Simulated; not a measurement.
# CO on Pt(100): change of the work function

Wanted: Δφ(θ) for CO/Pt(100), starting from the hollow site.

Main program and level: unnamed code; plane-wave DFT, PBE, built-in PAW.

### Step 1. Starting point

The cell holds 4 atoms: 4 Pt. Its edges and angles: a = 2.772 Å, b = 2.772 Å, c = 23.880 Å, α = 90.0°, β = 90.0°, γ = 90.0°. Vacuum lies along c.

### Step 2. The clean slab

The bare slab comes first, as the zero from which every change is counted. The two lowest layers are held at bulk places and the upper ones relax. The dipole correction removes the false field that a one-sided slab makes across the periodic vacuum, so each face gets a flat vacuum level of its own.

Contents of input.yaml:

```yaml
crystal:
  lattice:
    - [2.7718585823, 0.0, 0.0]
    - [0.0, 2.7718585823, 0.0]
    - [0.0, 0.0, 23.88]
  atoms:
    - { symbol: Pt, position: [0.5, 0.5, 0.3768844221] }
    - { symbol: Pt, position: [0.0, 0.0, 0.458961474] }
    - { symbol: Pt, position: [0.5, 0.5, 0.541038526] }
    - { symbol: Pt, position: [0.0, 0.0, 0.6231155779] }
kpoints:
  mp_grid: { grid: [11, 11, 1] }
hamiltonian:
  xc: pbe
scf:
  occupations: { method: fermi_dirac, width: 0.1 }
  convergence: { dr2_threshold: 1.0e-08 }
efield:
  axis: 3
  dipole_correction: true
  ramp_position: 0.97
  ramp_width: 0.06
relax:
  f_tol: 0.02
  max_steps: 60
  constraints: [{ sites: [0, 1] }]
output:
  write_potential: true
  write_density: true
  volumetric_format: npy
```

Started as:

```console
dft run input.yaml --threads 4 --pin off --max-ram 12288MiB --backend cpu --events-out ev --progress --plain --runs-dir out
```

Numbers of over 12 decimals in the logs are rounded to 6 here.

Output:

```text
Engine: dft, aarch64-unknown-linux-gnu
Pseudopotentials: kind: paw
Pseudopotential: Pt, paw, valence charge 18, recommended cutoff 420 eV (normal), Pt.paw
Functional definition: PBE
  parameter kappa = 0.804
  parameter beta = 0.066725
  exchange = pbe_x(kappa = kappa, mu = beta*pi^2/3)
  correlation = pbe_c(beta = beta)
Crystal: 4 atoms, lattice volume = 183.475 Å³
Basis set: ecut = 420 eV, 3659 PW (Γ), exchange–correlation on 40×40×320 points (8 copies of the dense FFT grid, shifted against one another)
Bands: 44, of which v1, the nominal top of the filled ones, is band 36 counted from 1 (35 counted from 0)
Symmetry: 8 space group operations
k-points: 21 of 121
Non-local potential: Pt, projectors of the file, l = 0: 3, l = 1: 2, l = 2: 2, l = 3: 1
PAW form: soft (Blöchl's): semilocal exchange-correlation on the pseudo side does not see the compensation charge
PAW one-centre angular grid: Pt, 590 points (default); XC on 64 Gauss nodes
Initial density: superposition of atomic densities (neutral atoms: chi_scale 0, normalization atom), corrected by the library's trained network
Initial wavefunctions: pseudopotential atomic-orbital guess
Functional: x = pbe(κ = 0.804, μ = 0.219515), c = pbe(β = 0.066725)
SCF iter   1: F=—  HF=-50090.448892 eV  |F-HF|=—  |Δ(HF+E_count)|=         —  Δρ=7.64e-3  dr2=5.63e-1  ethr=1.77e-3  p=0.000 e·Å  D=1.04e-13 V/Å  ΔV_dip=-0.00 eV  dr2_dipole=2.03e-7  V_vac-E_F(+/−)=5.20/5.20 eV  ⟨swp⟩=8.1  Hψ=4193  notcnv=0  defer=7
efield: sawtooth ramp at fractional position 0.9700 (set: `efield.ramp_position`, or a place that a band, a saddle search or an elastic batch's reference lends), width 0.0600; the density the first Hamiltonian is built on has a dipole p = 0.000 e·Å; the dipole correction subtracts the counter field D = 1.04e-13 V/Å, which shifts the + side's vacuum level by -0.00 eV against the − side's; the planar-averaged density in the ramp window peaks in size at 3.8e-6 e/Å³
preconditioner: auto → LDOS  [metal: Δε(μ)=0.027 eV  Ē_g=7.419 eV  σ=0.100 eV  W_gap=0.07  n_scr=36 (ndim 8)  ℏωp=17.3 eV  f_vac=0.607  D(μ)=6.83/eV (n_scr^D=54)  β→1.0]
SCF iter   2: F=—  HF=-50090.434069 eV  |F-HF|=—  |Δ(HF+E_count)|=   1.48e-2  Δρ=5.14e-3  dr2=8.78e-2  ethr=7.81e-4  p=0.000 e·Å  D=7.48e-6 V/Å  ΔV_dip=-0.00 eV  dr2_dipole=1.27e-7  V_vac-E_F(+/−)=5.66/5.66 eV  ⟨swp⟩=2.5  Hψ=1298  notcnv=0  defer=18
SCF iter   3: F=—  HF=-50090.426787 eV  |F-HF|=—  |Δ(HF+E_count)|=   7.28e-3  Δρ=1.87e-3  dr2=6.56e-2  ethr=1.22e-4  p=-0.000 e·Å  D=-1.56e-6 V/Å  ΔV_dip=0.00 eV  dr2_dipole=2.72e-8  V_vac-E_F(+/−)=5.54/5.54 eV  ⟨swp⟩=2.0  Hψ=1450  notcnv=0  defer=18
SCF iter   4: F=—  HF=-50090.422577 eV  |F-HF|=—  |Δ(HF+E_count)|=   4.21e-3  Δρ=7.21e-4  dr2=1.55e-3  ethr=9.11e-5  p=-0.000 e·Å  D=-2.46e-7 V/Å  ΔV_dip=0.00 eV  dr2_dipole=2.47e-9  V_vac-E_F(+/−)=5.66/5.66 eV  ⟨swp⟩=2.1  Hψ=1146  notcnv=0  defer=18
SCF iter   5: F=—  HF=-50090.422666 eV  |F-HF|=—  |Δ(HF+E_count)|=   8.89e-5  Δρ=2.63e-4  dr2=1.27e-4  ethr=2.15e-6  p=0.000 e·Å  D=2.77e-7 V/Å  ΔV_dip=-0.00 eV  dr2_dipole=1.15e-10  V_vac-E_F(+/−)=5.64/5.64 eV  ⟨swp⟩=2.3  Hψ=1458  notcnv=0  defer=18
SCF iter   6: F=—  HF=-50090.422691 eV  |F-HF|=—  |Δ(HF+E_count)|=   2.48e-5  Δρ=6.53e-5  dr2=1.86e-5  ethr=1.76e-7  p=0.000 e·Å  D=1.37e-7 V/Å  ΔV_dip=-0.00 eV  dr2_dipole=4.44e-14  V_vac-E_F(+/−)=5.64/5.64 eV  ⟨swp⟩=2.1  Hψ=1387  notcnv=0  defer=18
SCF iter   7: F=—  HF=-50090.422717 eV  |F-HF|=—  |Δ(HF+E_count)|=   2.60e-5  Δρ=2.13e-5  dr2=6.23e-7  ethr=2.59e-8  p=0.000 e·Å  D=6.59e-8 V/Å  ΔV_dip=-0.00 eV  dr2_dipole=4.56e-12  V_vac-E_F(+/−)=5.64/5.64 eV  ⟨swp⟩=2.1  Hψ=1349  notcnv=0  defer=18
SCF iter   8: F=—  HF=-50090.422716 eV  |F-HF|=—  |Δ(HF+E_count)|=   3.55e-7  Δρ=5.49e-6  dr2=1.26e-7  ethr=8.66e-10  p=0.000 e·Å  D=2.23e-8 V/Å  ΔV_dip=-0.00 eV  dr2_dipole=8.39e-13  V_vac-E_F(+/−)=5.64/5.64 eV  ⟨swp⟩=2.8  Hψ=1695  notcnv=0  defer=18
SCF iter   9: F=-50090.422716 eV  HF=-50090.422716 eV  |F-HF|=7.06e-9  |Δ(HF+E_count)|=   4.63e-8  Δρ=1.32e-6  dr2=4.66e-9  ethr=1.39e-11  p=0.000 e·Å  D=1.51e-8 V/Å  ΔV_dip=-0.00 eV  dr2_dipole=1.58e-13  V_vac-E_F(+/−)=5.64/5.64 eV  ⟨swp⟩=8.6  Hψ=7139  notcnv=0
SCF 1 converged in 9 iterations: F = -50090.422716 eV  dr2 = 4.66e-9
  greatest PAW one-centre occupation: 1.000 electrons in one spin orbital (limit 2), on the Pt atom at site 1 (counted from 0), in its partial waves of l = 0
relax step   1: F+E_penalty+E_count = -50090.42271640 eV  Δ(F+E_penalty+E_count) = +0.000e0 eV  max|allowed force component| = 2.324e-1 eV/Å  Δτ_max = 0.0000 Å  (9 SCF iters, accepted)
Initial density: handed on by an earlier stage of this run
Initial wavefunctions: those handed on with the density
iter 1 solved again at ethr=1.18e-4 eV; its pass at ethr=3.10e-3 eV (dr2=8.51e-2 eV) is discarded
SCF iter   1: F=—  HF=-50090.430785 eV  |F-HF|=—  |Δ(HF+E_count)|=         —  Δρ=6.55e-3  dr2=1.01e-1  ethr=1.18e-4  p=0.000 e·Å  D=1.38e-7 V/Å  ΔV_dip=-0.00 eV  dr2_dipole=1.74e-2  V_vac-E_F(+/−)=5.67/5.67 eV  ⟨swp⟩=2.0  Hψ=3680  notcnv=0  defer=18
efield: sawtooth ramp at fractional position 0.9700 (set: `efield.ramp_position`, or a place that a band, a saddle search or an elastic batch's reference lends), width 0.0600; the density the first Hamiltonian is built on has a dipole p = 0.000 e·Å; the dipole correction subtracts the counter field D = 1.38e-7 V/Å, which shifts the + side's vacuum level by -0.00 eV against the − side's; the planar-averaged density in the ramp window peaks in size at 4.1e-7 e/Å³
eigensolver tolerance schedule calibrated: the retry pair's looser diagonalisation under-reported the residual by θ = 0.15 (0.11/decade); ethr = c·dr2/N_el runs at the constant in force after the calibration composes with the one it found (an armed cap, an earlier calibration), c = 8.6e-2
preconditioner: auto → LDOS  [metal: Δε(μ)=0.009 eV  Ē_g=7.434 eV  σ=0.100 eV  W_gap=0.02  n_scr=36 (ndim 8)  ℏωp=17.3 eV  f_vac=0.603  D(μ)=7.17/eV (n_scr^D=64)  β→1.0]
SCF iter   2: F=—  HF=-50090.429157 eV  |F-HF|=—  |Δ(HF+E_count)|=   1.63e-3  Δρ=2.81e-3  dr2=3.69e-2  ethr=1.18e-4  p=0.004 e·Å  D=4.03e-3 V/Å  ΔV_dip=-0.10 eV  dr2_dipole=6.92e-3  V_vac-E_F(+/−)=5.56/5.66 eV  ⟨swp⟩=2.0  Hψ=1573  notcnv=0  defer=18
SCF iter   3: F=—  HF=-50090.422933 eV  |F-HF|=—  |Δ(HF+E_count)|=   6.22e-3  Δρ=1.05e-3  dr2=5.54e-3  ethr=4.39e-5  p=-0.001 e·Å  D=-1.10e-3 V/Å  ΔV_dip=0.03 eV  dr2_dipole=5.26e-5  V_vac-E_F(+/−)=5.69/5.66 eV  ⟨swp⟩=2.2  Hψ=1571  notcnv=0  defer=18
[...]
SCF iter   9: F=—  HF=-50090.422167 eV  |F-HF|=—  |Δ(HF+E_count)|=   2.67e-7  Δρ=3.61e-6  dr2=5.91e-8  ethr=3.67e-10  p=-0.000 e·Å  D=-1.75e-4 V/Å  ΔV_dip=0.00 eV  dr2_dipole=1.75e-11  V_vac-E_F(+/−)=5.66/5.66 eV  ⟨swp⟩=2.1  Hψ=1311  notcnv=0  defer=18
SCF iter  10: F=—  HF=-50090.422167 eV  |F-HF|=—  |Δ(HF+E_count)|=   6.78e-8  Δρ=1.84e-6  dr2=1.94e-8  ethr=7.03e-11  p=-0.000 e·Å  D=-1.72e-4 V/Å  ΔV_dip=0.00 eV  dr2_dipole=4.49e-10  V_vac-E_F(+/−)=5.66/5.66 eV  ⟨swp⟩=1.9  Hψ=1180  notcnv=0  defer=18
SCF iter  11: F=-50090.422167 eV  HF=-50090.422167 eV  |F-HF|=1.66e-9  |Δ(HF+E_count)|=   1.48e-8  Δρ=7.54e-7  dr2=4.14e-9  ethr=1.19e-11  p=-0.000 e·Å  D=-1.71e-4 V/Å  ΔV_dip=0.00 eV  dr2_dipole=1.88e-12  V_vac-E_F(+/−)=5.66/5.66 eV  ⟨swp⟩=9.6  Hψ=6168  notcnv=0
SCF 2 converged in 11 iterations: F = -50090.422167 eV  dr2 = 4.14e-9
relax step   2: F+E_penalty+E_count = -50090.42216710 eV  Δ(F+E_penalty+E_count) = +5.493e-4 eV  max|allowed force component| = 1.978e-1 eV/Å  Δτ_max = 0.1037 Å  (11 SCF iters, rejected (line search))
SCF iter   1: F=—  HF=-50090.433346 eV  |F-HF|=—  |Δ(HF+E_count)|=         —  Δρ=3.81e-3  dr2=5.84e-2  ethr=4.24e-4  p=-0.000 e·Å  D=-1.71e-4 V/Å  ΔV_dip=0.00 eV  dr2_dipole=1.43e-2  V_vac-E_F(+/−)=5.64/5.63 eV  ⟨swp⟩=4.8  Hψ=2245  notcnv=0  defer=18
efield: sawtooth ramp at fractional position 0.9700 (set: `efield.ramp_position`, or a place that a band, a saddle search or an elastic batch's reference lends), width 0.0600; the density the first Hamiltonian is built on has a dipole p = -0.000 e·Å; the dipole correction subtracts the counter field D = -1.71e-4 V/Å, which shifts the + side's vacuum level by +0.00 eV against the − side's; the planar-averaged density in the ramp window peaks in size at 4.2e-7 e/Å³
preconditioner: auto → LDOS  [metal: Δε(μ)=0.027 eV  Ē_g=7.444 eV  σ=0.100 eV  W_gap=0.07  n_scr=36 (ndim 8)  ℏωp=17.3 eV  f_vac=0.605  D(μ)=7.00/eV (n_scr^D=62)  β→1.0]
SCF iter   2: F=—  HF=-50090.431009 eV  |F-HF|=—  |Δ(HF+E_count)|=   2.34e-3  Δρ=1.54e-3  dr2=1.03e-2  ethr=8.11e-5  p=-0.002 e·Å  D=-1.94e-3 V/Å  ΔV_dip=0.05 eV  dr2_dipole=1.85e-3  V_vac-E_F(+/−)=5.69/5.65 eV  ⟨swp⟩=2.0  Hψ=1544  notcnv=0  defer=18
SCF iter   3: F=—  HF=-50090.429584 eV  |F-HF|=—  |Δ(HF+E_count)|=   1.42e-3  Δρ=7.99e-4  dr2=3.53e-3  ethr=1.43e-5  p=0.001 e·Å  D=1.23e-3 V/Å  ΔV_dip=-0.03 eV  dr2_dipole=3.13e-5  V_vac-E_F(+/−)=5.61/5.64 eV  ⟨swp⟩=2.2  Hψ=1527  notcnv=0  defer=18
SCF iter   4: F=—  HF=-50090.429103 eV  |F-HF|=—  |Δ(HF+E_count)|=   4.81e-4  Δρ=3.02e-4  dr2=4.19e-4  ethr=4.90e-6  p=0.000 e·Å  D=4.36e-4 V/Å  ΔV_dip=-0.01 eV  dr2_dipole=1.66e-5  V_vac-E_F(+/−)=5.64/5.65 eV  ⟨swp⟩=2.1  Hψ=1232  notcnv=0  defer=18
SCF iter   5: F=—  HF=-50090.429029 eV  |F-HF|=—  |Δ(HF+E_count)|=   7.42e-5  Δρ=9.18e-5  dr2=7.67e-5  ethr=5.82e-7  p=0.000 e·Å  D=8.06e-5 V/Å  ΔV_dip=-0.00 eV  dr2_dipole=5.72e-7  V_vac-E_F(+/−)=5.64/5.65 eV  ⟨swp⟩=2.2  Hψ=1383  notcnv=0  defer=18
SCF iter   6: F=—  HF=-50090.429023 eV  |F-HF|=—  |Δ(HF+E_count)|=   5.51e-6  Δρ=3.21e-5  dr2=1.07e-5  ethr=1.06e-7  p=-0.000 e·Å  D=-5.62e-5 V/Å  ΔV_dip=0.00 eV  dr2_dipole=3.70e-8  V_vac-E_F(+/−)=5.65/5.65 eV  ⟨swp⟩=2.0  Hψ=1317  notcnv=0  defer=18
SCF iter   7: F=—  HF=-50090.429027 eV  |F-HF|=—  |Δ(HF+E_count)|=   4.23e-6  Δρ=1.56e-5  dr2=8.70e-7  ethr=1.49e-8  p=-0.000 e·Å  D=-7.33e-5 V/Å  ΔV_dip=0.00 eV  dr2_dipole=3.84e-10  V_vac-E_F(+/−)=5.65/5.65 eV  ⟨swp⟩=1.4  Hψ=924  notcnv=0  defer=18
SCF iter   8: F=—  HF=-50090.429032 eV  |F-HF|=—  |Δ(HF+E_count)|=   4.43e-6  Δρ=4.54e-6  dr2=6.60e-8  ethr=1.21e-9  p=-0.000 e·Å  D=-8.09e-5 V/Å  ΔV_dip=0.00 eV  dr2_dipole=1.65e-10  V_vac-E_F(+/−)=5.65/5.65 eV  ⟨swp⟩=2.0  Hψ=1374  notcnv=0  defer=18
SCF iter   9: F=—  HF=-50090.429032 eV  |F-HF|=—  |Δ(HF+E_count)|=   1.15e-7  Δρ=1.95e-6  dr2=1.73e-8  ethr=1.39e-11  p=-0.000 e·Å  D=-7.68e-5 V/Å  ΔV_dip=0.00 eV  dr2_dipole=1.67e-10  V_vac-E_F(+/−)=5.65/5.65 eV  ⟨swp⟩=10.1  Hψ=6657  notcnv=0
SCF iter  10: F=-50090.429032 eV  HF=-50090.429032 eV  |F-HF|=2.96e-9  |Δ(HF+E_count)|=   2.74e-8  Δρ=1.08e-6  dr2=4.64e-9  ethr=1.39e-11  p=-0.000 e·Å  D=-7.39e-5 V/Å  ΔV_dip=0.00 eV  dr2_dipole=4.49e-12  V_vac-E_F(+/−)=5.65/5.65 eV  ⟨swp⟩=9.4  Hψ=6153  notcnv=0
SCF 3 converged in 10 iterations: F = -50090.429032 eV  dr2 = 4.64e-9
relax step   3: F+E_penalty+E_count = -50090.42903199 eV  Δ(F+E_penalty+E_count) = -6.316e-3 eV  max|allowed force component| = 1.714e-2 eV/Å  Δτ_max = 0.0464 Å  (10 SCF iters, accepted)
NSCF: frozen V_eff on 21 k-points
the band table was solved once a step of the walk had ended and its energy, with any forces and stress, was formed, with the checks that follow a solve (5065 applications of the Hamiltonian). They found nothing against the state; the energy, forces and stress were not computed again (output.eigenvalues in the input reference)
WARN: The output density's exchange-correlation potential varies sharply where the density is thin. Do not read a vacuum level from v_tot or v_xc, or from such a field of the output density. On a cell that repeats whose density bears no net charge and no dipole along the vacuum's axis use v_es (v_loc + v_h of the components); under efield.dipole_correction with no amplitude use v_es + v_field, which holds any externa [...]
SCF converged after 10 iterations
Free energy (F): -50090.429032 eV
Harris-Foulkes:  -50090.429032 eV  (|F-HF|=2.96e-9)
Internal energy: -50090.203629 eV  (E = F + TS)
E sigma→0 (E₀):  -50090.316330 eV
Entropy (-TS):   -0.225403 eV (-56.351 meV/atom)
Fermi energy:    3.859681 eV
Dipole field:    D = -0.000077 V/Å  (p = -0.000078 e·Å, saw-weighted, corrected)
Work function:   Φ+ = 5.6472 eV   Φ− = 5.6454 eV
Levels:          The Fermi level and band energies are counted from a zero that moves with the ramp; work functions are not
--- Per-component energies (eV) ---
  E_band       = -1889.364602
  E_kinetic    = 2546.886278
  E_local      = -116657.120372  (includes V_loc(G=0)·N_el)
  E_nonlocal   = 801.008558
  E_hartree    = 56890.720759
  E_xc         = -1043.935505
  E_vxc        = -1206.864901  (∫ρ·V_xc dr)
  E_paw        = -37816.430335  (= ΣΔE_a)
  E_vpaw       = -1154.716465  (= ΣTr[D̂ρ^β])
  E_aug_tail   = 0.000803  (compensation charges beyond the density's cutoff)
  E_efield     = 0.000000  (sawtooth field / dipole correction)
  E_vefield    = 0.000118  (∫n·V_field dr)
  E_ewald      = 45188.666186
  E_smearing   = -0.225403  (= −TS)
  E_closure    = -0.000000  (closes the sum)
  Σ components = -50090.429032   (vs F -50090.429032, Δ=0.00e0)
--- Forces (eV/Å), atoms counted from 1 ---
  atom   1  Pt     0.00000000     0.00000000    -0.05154502
  atom   2  Pt     0.00000000     0.00000000     0.03404899
  atom   3  Pt     0.00000000     0.00000000     0.01713606
  atom   4  Pt     0.00000000     0.00000000     0.00034833
  max |Σ_I F_I| component: 1.16e-5 eV/Å
--- Band table (eV; the first three rows and the last of 21) ---
  k-point 0: bands = [... 32 lower, 3.1306, 3.2089, 3.2089, 3.8309, 4.0077, 4.1226, 4.1226, 4.1303, ... 4 higher]
  k-point 1: bands = [... 32 lower, 2.7026, 2.7277, 3.4875, 3.5424, 3.6289, 3.8812, 4.1895, 4.7900, ... 4 higher]
  k-point 2: bands = [... 32 lower, 2.4314, 2.4819, 3.3391, 3.3798, 3.5032, 3.8620, 4.1610, 5.7973, ... 4 higher]
  k-point 20: bands = [... 32 lower, 4.0945, 4.2427, 4.6812, 4.7772, 6.5819, 7.7308, 9.0363, 10.3194, ... 4 higher]
--- Relaxed structure (3 steps of the walk, 2 accepted, 0 SCFs on fresh bases) ---
  F+E_penalty+E_count = -50090.42903199 eV   max|allowed force component| = 1.714e-2 eV/Å
  atoms:
    - { symbol: Pt, position: [0.5, 0.5, 0.3768844221] }
    - { symbol: Pt, position: [0.0, 0.0, 0.458961474] }
    - { symbol: Pt, position: [0.5, 0.5, 0.542666] }
    - { symbol: Pt, position: [0, 0.0, 0.625060] }
```

It took 15 s on 4 threads of Arm Neoverse V1, shared host; peak memory 0.51 GiB; 57 s of CPU time.

Step by step:

| step | energy less that of the first step (eV) | largest force component (eV/Å) |
| --- | --- | --- |
| 1 | 0.0000 | 0.2324 |
| 2 | 0.0005 | 0.1978 |
| 3 | -0.0063 | 0.0171 |

Relaxation step 2 was tried and not accepted.

Forces are held to the 8 operations that the run works with; a distortion that breaks them can't arise in this run.

The atoms that moved most (Å):

```
atom     dx     dy     dz  length
 Pt4  0.000  0.000  0.046   0.046
 Pt3  0.000  0.000  0.039   0.039
```

Final coordinates:

```xyz
4
Lattice="2.7719 0.0000 0.0000 0.0000 2.7719 0.0000 0.0000 0.0000 23.8800" Properties=species:S:1:pos:R:3
Pt    1.3859    1.3859    9.0000
Pt    0.0000    0.0000   10.9600
Pt    1.3859    1.3859   12.9589
Pt    0.0000    0.0000   14.9264
```

This step gave:

```
energy at zero smearing   : -50090.3163 eV
work function, upper face : 5.647 eV
dipole along the normal   : -7.79e-5 e·Å
```

Running mean over 1.96 Å of the planar mean; the ramp of the sawtooth is left out. Electron's electrostatic potential energy less the Fermi level against z:

z (Å), electron's electrostatic potential energy less the Fermi level (eV) and a bar from the least value:
```
      3.0        5.6 ##############################
      3.5        5.6 ##############################
      4.0        5.6 ##############################
      4.5        5.6 ##############################
      5.0        5.6 ##############################
      5.5        5.6 ##############################
      6.0        5.6 ##############################
      6.5        5.5 ##############################
      7.0        5.0 #############################
      7.5        2.6 #########################
      8.0       -3.0 ###############
      8.5       -8.8 ######
      9.0      -11.3 #
      9.5      -11.8 #
     10.0      -12.0 
     10.5      -12.1 
     11.0      -12.1 
     11.5      -11.9 
     12.0      -11.8 #
     12.5      -12.0 
     13.0      -12.1 
     13.5      -12.0 
     14.0      -11.9 
     14.5      -11.7 #
     15.0      -11.1 ##
     15.5       -8.1 #######
     16.0       -2.1 #################
     16.5        3.1 ##########################
     17.0        5.1 #############################
     17.5        5.5 ##############################
     18.0        5.6 ##############################
     18.5        5.6 ##############################
     19.0        5.6 ##############################
     19.5        5.6 ##############################
     20.0        5.6 ##############################
     20.5        5.6 ##############################
```

The relaxation took 3 steps and lowered the energy by 0.0063 eV; the largest force on the free atoms ends at 0.017 eV/Å.

The work function of the upper face is 5.65 eV.

(Continued in part 2 of 5.)

[Logs are printed without paths, hosts, clocks, repeated set-up lines and the standing remarks that a program may print on its own settings, such as how far it seeks lower states.]

[Hosts, paths, dates, database ids (printed as entryN), source tags and the programs' standing remarks are cut or masked in the printed files.]

[Maps of the electrostatic potential energy from the program leave out the sawtooth potential of an applied field or a dipole correction, so their vacuum need not be flat; planar profiles and work functions include it.]
